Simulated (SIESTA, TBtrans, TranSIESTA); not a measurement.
**Transport through 2 layers of MgO(001) between V(100) leads**

Wanted: T(E) and the current-voltage curve of 2 layers of MgO(001) between V(100) leads. The current runs along the third cell vector; the first and last atoms are layers of the leads.

Main program and level: SIESTA 5.4.2, TranSIESTA 5.4.2 and TBtrans 5.4.2; PBEsol, numerical atomic orbitals (SZP), PseudoDojo norm-conserving files converted to PSML; Green functions with half-infinite leads, in the first sound run; inputs show where later runs differ.

This is a report of a sequence of runs, with most program output left out.

## 1. The starting structure

The cell holds 20 atoms: 16 V, 2 O and 2 Mg. Its edges and angles: a = 2.990 Å, b = 2.990 Å, c = 28.845 Å, α = 90.0°, β = 90.0°, γ = 90.0°. Regions: left electrode layer, 6 atoms (6 V); scattering region, 8 atoms (4 V, 2 O and 2 Mg); right electrode layer, 6 atoms (6 V). The structure's axis is c.

As a file:

```xyz
20
Lattice="2.9900 0.0000 0.0000 0.0000 2.9900 0.0000 0.0000 0.0000 28.8450" Properties=species:S:1:pos:R:3 pbc="T T T"
V     0.0000    0.0000    0.7475
V     1.4950    1.4950    2.2425
V     0.0000    0.0000    3.7375
V     1.4950    1.4950    5.2325
V     0.0000    0.0000    6.7275
V     1.4950    1.4950    8.2225
V     0.0000    0.0000    9.7175
V     1.4950    1.4950   11.2125
O     1.4950    1.4950   13.3625
Mg    0.0000    0.0000   13.3625
O     0.0000    0.0000   15.4825
Mg    1.4950    1.4950   15.4825
V     0.0000    0.0000   17.6325
V     1.4950    1.4950   19.1275
V     0.0000    0.0000   20.6225
V     1.4950    1.4950   22.1175
V     0.0000    0.0000   23.6125
V     1.4950    1.4950   25.1075
V     0.0000    0.0000   26.6025
V     1.4950    1.4950   28.0975
```

## 2. The electrode

The half-infinite leads enter through self-energies, which come from the Hamiltonian of one bulk principal layer. This run also gives the lead's Fermi level, to which the junction is matched.

ELEC.fdf reads:

```
SystemLabel ELEC
NumberOfAtoms 6
NumberOfSpecies 3
%block ChemicalSpeciesLabel
  1 23 V
  2 8 O
  3 12 Mg
%endblock ChemicalSpeciesLabel
LatticeConstant 1.0 Ang
%block LatticeVectors
  2.990000 0.000000 0.000000
  0.000000 2.990000 0.000000
  0.000000 0.000000 8.970000
%endblock LatticeVectors
AtomicCoordinatesFormat Ang
%block AtomicCoordinatesAndAtomicSpecies
  0.000000 0.000000 0.747500 1
  1.495000 1.495000 2.242500 1
  0.000000 0.000000 3.737500 1
  1.495000 1.495000 5.232500 1
  0.000000 0.000000 6.727500 1
  1.495000 1.495000 8.222500 1
%endblock AtomicCoordinatesAndAtomicSpecies
XC.Functional GGA
XC.Authors PBEsol
PAO.BasisSize SZP
PAO.EnergyShift 0.01 Ry
PAO.SplitNorm 0.15
Mesh.Cutoff 300 Ry
ElectronicTemperature 300 K
Spin non-polarized
MaxSCFIterations 200
SCF.MustConverge true
SCF.DM.Tolerance 0.0001
SCF.H.Tolerance 0.001 eV
SCF.Mixer.Method Pulay
SCF.Mixer.Weight 0.05
SCF.Mixer.History 10
WriteMullikenPop 1
%block kgrid.MonkhorstPack
  10 0 0 0.0
  0 10 0 0.0
  0 0 12 0.0
%endblock kgrid.MonkhorstPack
Diag.ParallelOverK true
TS.HS.Save true
TS.DE.Save true
```

On the command line:

```console
$ OMP_NUM_THREADS=1 mpirun -n 4 siesta ELEC.fdf > main.lead.out
```

Elapsed: 16 s, on 4 MPI ranks of Arm Neoverse V1, shared host; peak memory 0.72 GiB.

This step gave:

```
free energy                                    : -12030.1563 eV
Fermi energy                                   : -6.446 eV
orbitals                                       : 78
largest coupling past the next principal layer : 0 eV
```

SIESTA lists orbital radii in bohr. The longest on the lead's atoms, 7.31 bohr, is 3.87 Å, so two such orbitals overlap up to 7.74 Å; the nearest atoms of layers two apart are 10.68 Å apart. The projectors of the pseudopotentials let the Hamiltonian reach a little farther than the overlap.

A principal layer may touch only the next one. The stored Hamiltonian has no element past the next layer.

## 3. Self-consistent junction, 0 V, case first run

This step: PBEsol, numerical atomic orbitals (SZP), PseudoDojo norm-conserving files converted to PSML; open system by non-equilibrium Green functions (TranSIESTA 5.4.2).

Now the junction itself. A periodic cycle gives a start, then the density is found from Green functions with open boundaries, summed on a complex contour that starts below the deepest valence shell.

DEV.fdf reads:

```
SystemLabel DEV
NumberOfAtoms 20
NumberOfSpecies 3
%block ChemicalSpeciesLabel
  1 23 V
  2 8 O
  3 12 Mg
%endblock ChemicalSpeciesLabel
LatticeConstant 1.0 Ang
%block LatticeVectors
  2.990000 0.000000 0.000000
  0.000000 2.990000 0.000000
  0.000000 0.000000 28.845000
%endblock LatticeVectors
AtomicCoordinatesFormat Ang
%block AtomicCoordinatesAndAtomicSpecies
  0.000000 0.000000 0.747500 1
  1.495000 1.495000 2.242500 1
  0.000000 0.000000 3.737500 1
  1.495000 1.495000 5.232500 1
  0.000000 0.000000 6.727500 1
  1.495000 1.495000 8.222500 1
  0.000000 0.000000 9.717500 1
  1.495000 1.495000 11.212500 1
  1.495000 1.495000 13.362500 2
  0.000000 0.000000 13.362500 3
  0.000000 0.000000 15.482500 2
  1.495000 1.495000 15.482500 3
  0.000000 0.000000 17.632500 1
  1.495000 1.495000 19.127500 1
  0.000000 0.000000 20.622500 1
  1.495000 1.495000 22.117500 1
  0.000000 0.000000 23.612500 1
  1.495000 1.495000 25.107500 1
  0.000000 0.000000 26.602500 1
  1.495000 1.495000 28.097500 1
%endblock AtomicCoordinatesAndAtomicSpecies
XC.Functional GGA
XC.Authors PBEsol
PAO.BasisSize SZP
PAO.EnergyShift 0.01 Ry
PAO.SplitNorm 0.15
Mesh.Cutoff 300 Ry
ElectronicTemperature 300 K
Spin non-polarized
MaxSCFIterations 200
SCF.MustConverge true
SCF.DM.Tolerance 0.002
SCF.H.Tolerance 0.03 eV
TS.SCF.DM.Tolerance 0.0001
TS.SCF.H.Tolerance 2.205e-04 Ry
SCF.Mixer.Method Pulay
SCF.Mixer.Weight 0.05
SCF.Mixer.History 10
WriteMullikenPop 1
%block kgrid.MonkhorstPack
  10 0 0 0.0
  0 10 0 0.0
  0 0 2 0.0
%endblock kgrid.MonkhorstPack
%block TS.Elecs
  Left
  Right
%endblock TS.Elecs
%block TS.Elec.Left
  HS ELEC.TSHS
  DM-init bulk
  chemical-potential Left
  semi-inf-direction -A3
  electrode-position 1
  bulk true
  Eta 0.0001 eV
  Out-of-core true
  tbt.Out-of-core false
%endblock TS.Elec.Left
%block TS.Elec.Right
  HS ELEC.TSHS
  DM-init bulk
  chemical-potential Right
  semi-inf-direction +A3
  electrode-position end -1
  bulk true
  Eta 0.0001 eV
  Out-of-core true
  tbt.Out-of-core false
%endblock TS.Elec.Right
%block TS.ChemPots
  Left
  Right
%endblock TS.ChemPots
%block TS.ChemPot.Left
  mu V/2
  contour.eq
    begin
      C-Left
      T-Left
    end
%endblock TS.ChemPot.Left
%block TS.Contour.C-Left
  part circle
  from -100.0 eV + V/2 to -10 kT + V/2
  points 40
  method g-legendre
%endblock TS.Contour.C-Left
%block TS.Contour.T-Left
  part tail
  from prev to inf
  points 10
  method g-fermi
%endblock TS.Contour.T-Left
%block TS.ChemPot.Right
  mu -V/2
  contour.eq
    begin
      C-Right
      T-Right
    end
%endblock TS.ChemPot.Right
%block TS.Contour.C-Right
  part circle
  from -100.0 eV - V/2 to -10 kT - V/2
  points 40
  method g-legendre
%endblock TS.Contour.C-Right
%block TS.Contour.T-Right
  part tail
  from prev to inf
  points 10
  method g-fermi
%endblock TS.Contour.T-Right
TS.Elecs.Neglect.Principal true
TS.Contours.Eq.Pole 2.5 eV
%block TS.Contours.nEq
  neq
%endblock TS.Contours.nEq
%block TS.Contour.nEq.neq
  part line
  from -|V|/2 - 5 kT to |V|/2 + 5 kT
  delta 0.02 eV
  method mid-rule
%endblock TS.Contour.nEq.neq
Diag.ParallelOverK true
SaveElectrostaticPotential true
DM.UseSaveDM true
SolutionMethod transiesta
TS.Voltage 0 eV
TS.SCF.dQ.Converge false
TS.Contours.nEq.Eta 0.005 eV
```

On the command line:

```console
$ OMP_NUM_THREADS=1 mpirun -n 4 siesta DEV.fdf > main.scf0.out
```

It took 3.6 min on 4 MPI ranks; peak memory 0.93 GiB.

Numbers from this step:

```yaml
orbitals: 242
excess_charge_of_the_open_region: -0.00216 e
```

The open region is not held to a fixed charge; it ends 0.0022 electron under neutrality, which is small.

## 4. Transmission at zero bias, case first run

This step: PBEsol, numerical atomic orbitals (SZP), PseudoDojo norm-conserving files converted to PSML; open system by non-equilibrium Green functions (TBtrans 5.4.2).

T(E) comes from the Green function of the saved Hamiltonian with both leads attached, energy by energy.

TBT.fdf reads:

```
TS.Voltage 0 eV
%block TBT.k
  18 0 0 0.0
  0 18 0 0.0
  0 0 1 0.0
%endblock TBT.k
%block TBT.Contour.line
  from -1.02 eV to 1.02 eV
  delta 0.04 eV
  method mid-rule
%endblock TBT.Contour.line
TBT.T.Bulk true
TBT.DOS.Gf true
TBT.T.Eig 0
TBT.Elecs.Eta 0.0001 eV
%include DEV.fdf
```

On the command line:

```console
$ OMP_NUM_THREADS=1 mpirun -n 4 tbtrans TBT.fdf > main.tbt0.out
```

It took 1.8 min on 4 MPI ranks; peak memory 0.19 GiB.

Numbers from this step:

| Property | Result |
| --- | --- |
| transmission at the Fermi level | 0.05635 |
| open channels of the lead | 2.562 |
| conductance | 0.05805 G₀ |
| conductance per area | 5.03e13 S/m² |

One spin. Table of transmission by energy, zero at the Fermi level:

```csv
energy (eV),transmission
-1.000,0.0134
-0.920,0.0172
-0.800,0.0216
-0.720,0.0453
-0.600,0.0312
-0.520,0.0528
-0.480,0.0540
-0.440,0.0404
-0.320,0.0708
-0.280,0.0776
-0.240,0.0602
-0.160,0.0506
-0.040,0.0617
0.000,0.0563
0.040,0.0527
0.120,0.110
0.160,0.0941
0.240,0.0938
0.320,0.0487
0.400,0.0550
0.440,0.00680
0.520,0.0119
0.600,0.0156
0.720,0.0103
0.800,0.0195
0.920,0.0222
1.000,0.0152
```

At the mean Fermi level; k in fractions of b1, b2. Transmission by k, the first 40 of 164 rows:

```csv
k1,k2,weight,t
-0.4444,0,0.006173,0.03207
-0.3889,0,0.006173,0.03506
-0.3333,0,0.006173,0.3353
-0.2778,0,0.006173,0.997
-0.2222,0,0.006173,0.03065
-0.1667,0,0.006173,0.003324
-0.1111,0,0.006173,0.001242
-0.05556,0,0.006173,6.11e-5
0,0,0.003086,2.20e-7
0.5,0,0.003086,0.0563
-0.4444,0.05556,0.006173,0.06725
-0.3889,0.05556,0.006173,0.06638
-0.3333,0.05556,0.006173,0.1916
-0.2778,0.05556,0.006173,0.4114
-0.2222,0.05556,0.006173,0.08892
-0.1667,0.05556,0.006173,0.004673
-0.1111,0.05556,0.006173,0.01602
-0.05556,0.05556,0.006173,2.80e-5
0,0.05556,0.006173,6.11e-5
0.05556,0.05556,0.006173,2.80e-5
0.1111,0.05556,0.006173,0.01602
0.1667,0.05556,0.006173,0.004673
0.2222,0.05556,0.006173,0.08892
0.2778,0.05556,0.006173,0.4114
0.3333,0.05556,0.006173,0.1916
0.3889,0.05556,0.006173,0.06638
0.4444,0.05556,0.006173,0.06725
0.5,0.05556,0.006173,0.0864
-0.4444,0.1111,0.006173,0.1007
-0.3889,0.1111,0.006173,0.07745
-0.3333,0.1111,0.006173,0.07932
-0.2778,0.1111,0.006173,0.04785
-0.2222,0.1111,0.006173,0.01632
-0.1667,0.1111,0.006173,0.001894
-0.1111,0.1111,0.006173,0.03637
-0.05556,0.1111,0.006173,0.01602
0,0.1111,0.006173,0.001242
0.05556,0.1111,0.006173,0.01602
0.1111,0.1111,0.006173,0.03637
0.1667,0.1111,0.006173,0.001894
```

Mulliken DOS an atom, one spin over height of the atomic layer and energy from the Fermi level.

Ten even steps from '0' (0.01 states/eV) to '9' (1.77 states/eV), each cell a mean:
```
010010
010010
020020
020020
030030
030030
270072
260062
390093
380083
250052
340043
340043
340043
340043
340043
450054
330033
430034
430034
430034
430034
```
Columns: height of the atomic layer (Å) from 9.72 to 19.1 (not evenly spaced); rows upwards: energy from the Fermi level (eV) from -1 to 1.

One spin. Open channels of the lead against energy, zero at the Fermi level:

```csv
energy (eV),open channels of the lead
-1.000,2.03
-0.920,2.20
-0.880,2.20
-0.800,2.10
-0.720,2.37
-0.640,2.33
-0.600,2.13
-0.520,2.19
-0.440,2.34
-0.360,2.47
-0.320,2.55
-0.240,2.78
-0.160,2.62
-0.120,2.62
-0.040,2.57
0.000,2.56
0.040,2.40
0.120,2.23
0.160,2.06
0.240,1.95
0.320,1.66
0.360,1.60
0.440,1.14
0.520,1.13
0.600,1.04
0.640,1.08
0.720,0.981
0.800,0.882
0.880,0.882
0.920,0.944
1.000,0.968
```

One spin; device region. Density of states, device against energy, zero at the Fermi level; read off at these points:

energy (eV), density of states, device (states/eV) and a bar from the least value:
```
   -1.000       2.93 ############
   -0.920       2.87 ###########
   -0.880       2.75 ###########
   -0.800       2.83 ###########
   -0.720       3.48 ###############
   -0.640       2.95 ############
   -0.600       2.72 ###########
   -0.520       4.76 ######################
   -0.440       2.78 ###########
   -0.360       3.07 #############
   -0.320       2.96 ############
   -0.280       3.48 ###############
   -0.240       3.05 ############
   -0.160       2.89 ###########
   -0.120       2.70 ##########
   -0.040       2.79 ###########
    0.000       2.86 ###########
    0.040       2.98 ############
    0.120       4.45 ####################
    0.160       4.45 ####################
    0.200       5.37 ##########################
    0.240       5.15 ########################
    0.320       3.09 #############
    0.360       2.55 ##########
    0.400       6.15 ##############################
    0.440       2.03 #######
    0.520       1.80 #####
    0.600       1.46 ###
    0.640       1.46 ###
    0.720       1.22 ##
    0.800       1.12 #
    0.880       1.02 #
    0.920       0.92 
    1.000       0.87
```

The conductance is 0.0581 G0. By hand: With G0 = 2e²/h = 77.48 µS, G = 0.0581 × 77.48 µS = 4.50 µS, a resistance of 222 kΩ a cell. Per area that is a resistance of 0.0199 Ω µm².

## 5. Self-consistent junction under bias, bias -0.3 V

This step: PBEsol, numerical atomic orbitals (SZP), PseudoDojo norm-conserving files converted to PSML; open system by non-equilibrium Green functions (TranSIESTA 5.4.2).

The lower lead's level is set to -0.15 eV and the upper one's to +0.15 eV. The run starts from the density of the voltage before, since a large jump in bias often fails to converge.

DEV.fdf, as its differences from that of step 3:

```diff
@@ -45,3 +45,3 @@
 Spin non-polarized
-MaxSCFIterations 200
+MaxSCFIterations 120
 SCF.MustConverge true
@@ -50,6 +50,6 @@
 TS.SCF.DM.Tolerance 0.0001
-TS.SCF.H.Tolerance 2.205e-04 Ry
+TS.SCF.H.Tolerance 3.675e-04 Ry
 SCF.Mixer.Method Pulay
 SCF.Mixer.Weight 0.05
-SCF.Mixer.History 10
+SCF.Mixer.History 4
 WriteMullikenPop 1
@@ -145,3 +145,3 @@
 SolutionMethod transiesta
-TS.Voltage 0 eV
+TS.Voltage -0.3 eV
 TS.SCF.dQ.Converge false
```

On the command line:

```console
$ OMP_NUM_THREADS=1 mpirun -n 4 siesta DEV.fdf > main.scf-0.3.out
```

Run time: 10 min. Hardware: 4 MPI ranks; peak memory 0.87 GiB.

Numbers from this step:

```yaml
excess_charge_of_the_open_region: -0.00222 e
```

Electrostatic, planar mean. Potential energy less that at 0 V, bias -0.3 V against z:

z (Å), potential energy less that at 0 V, bias -0.3 V (eV) and a bar from the least value:
```
        0     -0.150 
        1     -0.150 
        2     -0.150 
        3     -0.149 
        4     -0.149 #
        5     -0.149 #
        6     -0.149 #
        7     -0.150 
        8     -0.154 
        9     -0.145 #
       10     -0.155 
       11     -0.139 ##
       12     -0.117 ####
       13     -0.080 #######
       14     -0.030 ############
       15      0.039 ###################
       16      0.083 #######################
       17      0.134 ############################
       18      0.141 #############################
       19      0.142 #############################
       20      0.147 ##############################
       21      0.149 ##############################
       22      0.148 ##############################
       23      0.149 ##############################
       24      0.149 ##############################
       25      0.150 ##############################
       26      0.150 ##############################
       27      0.150 ##############################
       28      0.151 ##############################
```

The open region is not held to a fixed charge; it ends 0.0022 electron under neutrality, which is small. Between means over 1.5 Å inside either lead (below z = 11.2 and above 17.6 Å) the potential energy changes by 96.9 % of the bias.

## 6. Transmission and current under bias, bias -0.3 V

This step: PBEsol, numerical atomic orbitals (SZP), PseudoDojo norm-conserving files converted to PSML; open system by non-equilibrium Green functions (TBtrans 5.4.2).

The transmission is formed anew from the Hamiltonian under bias, and the current is its integral weighted by the difference of the leads' Fermi functions.

TBT.fdf, as its differences from that of step 4:

```diff
@@ -1,2 +1,2 @@
-TS.Voltage 0 eV
+TS.Voltage -0.3 eV
 %block TBT.k
```

On the command line:

```console
$ OMP_NUM_THREADS=1 mpirun -n 4 tbtrans TBT.fdf > main.tbt-0.3.out
```

Elapsed: 1.9 min, on 4 MPI ranks; peak memory 0.18 GiB.

This step gave:

```yaml
transmission_at_the_fermi_level: 0.04748
current: -1.13e-6 A, both spins
```

One spin; bias -0.3 V. Transmission against energy, zero at the mean Fermi level:

```csv
energy (eV),transmission
-1.000,0.0102
-0.920,0.0154
-0.880,0.0145
-0.800,0.0173
-0.720,0.0185
-0.640,0.0360
-0.600,0.0283
-0.520,0.0348
-0.480,0.0382
-0.440,0.0358
-0.360,0.0377
-0.320,0.0330
-0.240,0.0491
-0.160,0.0518
-0.120,0.0525
-0.040,0.0429
0.000,0.0475
0.040,0.0495
0.080,0.0582
0.120,0.0503
0.160,0.0452
0.240,0.0219
0.320,0.0100
0.360,0.00941
0.440,0.00984
0.520,0.0129
0.600,0.0105
0.640,0.0102
0.720,0.0124
0.800,0.0201
0.880,0.0263
0.920,0.0204
1.000,0.0137
```

The current is -1.13 μA for both spins, so I/V is 0.0485 G0. TBtrans prints one spin, half of that. By hand: Landauer's sum over the window from -0.15 to 0.15 eV: T at five even points is 0.0520, 0.0428, 0.0475, 0.0571, 0.0465, Simpson's rule gives a mean of 0.0494, and I ≈ 77.48 µS × 0.0494 × -0.3 V = -1.15 μA, with sharp Fermi edges.

## 7. The open system under bias, bias -0.6 V

This step: PBEsol, numerical atomic orbitals (SZP), PseudoDojo norm-conserving files converted to PSML; open system by non-equilibrium Green functions (TranSIESTA 5.4.2).

The bias moves on to -0.6 V from the last converged density.

DEV.fdf, as its differences from that of step 5:

```diff
@@ -145,3 +145,3 @@
 SolutionMethod transiesta
-TS.Voltage -0.3 eV
+TS.Voltage -0.6 eV
 TS.SCF.dQ.Converge false
```

On the command line:

```console
$ OMP_NUM_THREADS=1 mpirun -n 4 siesta DEV.fdf > main.scf-0.6.out
```

The job ended after 16 min (4 MPI ranks; peak memory 0.86 GiB).

Electrostatic, planar mean. The potential energy less that at 0 V, bias -0.6 V by z:

```csv
z (Å),"potential energy less that at 0 V, bias -0.6 V (eV)"
0,-0.300
1,-0.299
2,-0.297
3,-0.296
4,-0.294
5,-0.292
6,-0.290
7,-0.290
8,-0.308
9,-0.286
10,-0.300
11,-0.179
12,-0.0617
13,-0.0485
14,0.0114
15,0.113
16,0.177
17,0.251
18,0.273
19,0.278
20,0.294
21,0.303
22,0.299
23,0.299
24,0.299
25,0.299
26,0.299
27,0.300
28,0.301
```

The open region is not held to a fixed charge; it ends 0.0019 electron under neutrality, which is small. Between means over 1.5 Å inside either lead (below z = 11.2 and above 17.6 Å) the potential energy changes by 88.4 % of the bias.

## 8. Transmission and current under bias, bias -0.6 V

This step: PBEsol, numerical atomic orbitals (SZP), PseudoDojo norm-conserving files converted to PSML; open system by non-equilibrium Green functions (TBtrans 5.4.2).

TBT.fdf, as its differences from that of step 6:

```diff
@@ -1,2 +1,2 @@
-TS.Voltage -0.3 eV
+TS.Voltage -0.6 eV
 %block TBT.k
```

On the command line:

```console
$ OMP_NUM_THREADS=1 mpirun -n 4 tbtrans TBT.fdf > main.tbt-0.6.out
```

The job ended after 1.8 min (4 MPI ranks; peak memory 0.18 GiB).

One spin; bias -0.6 V. Table of transmission by energy, zero at the mean Fermi level:

```csv
energy (eV),transmission
-1.000,0.00751
-0.920,0.0103
-0.880,0.00906
-0.800,0.0111
-0.720,0.0208
-0.640,0.0296
-0.600,0.0370
-0.560,0.0390
-0.520,0.0358
-0.440,0.0359
-0.360,0.0309
-0.320,0.0292
-0.240,0.0226
-0.200,0.0331
-0.160,0.0258
-0.120,0.0427
-0.040,0.0458
0.000,0.0700
0.040,0.0679
0.120,0.0461
0.160,0.0259
0.240,0.00845
0.320,0.00681
0.360,0.00565
0.440,0.00660
0.520,0.00991
0.600,0.0148
0.640,0.0152
0.720,0.00302
0.800,0.0168
0.880,0.0283
0.920,0.0161
1.000,0.0217
```

The current is -1.64 μA for both spins, so I/V is 0.0354 G0. TBtrans prints one spin, half of that.

(Part 1 of 2 ends here.)

[Logs are printed without paths, hosts, clocks, repeated set-up lines and the standing remarks that a program may print on its own settings, such as how far it seeks lower states.]

[Hosts, paths, dates, database ids (printed as entryN), source tags and the programs' standing remarks are cut or masked in the printed files.]
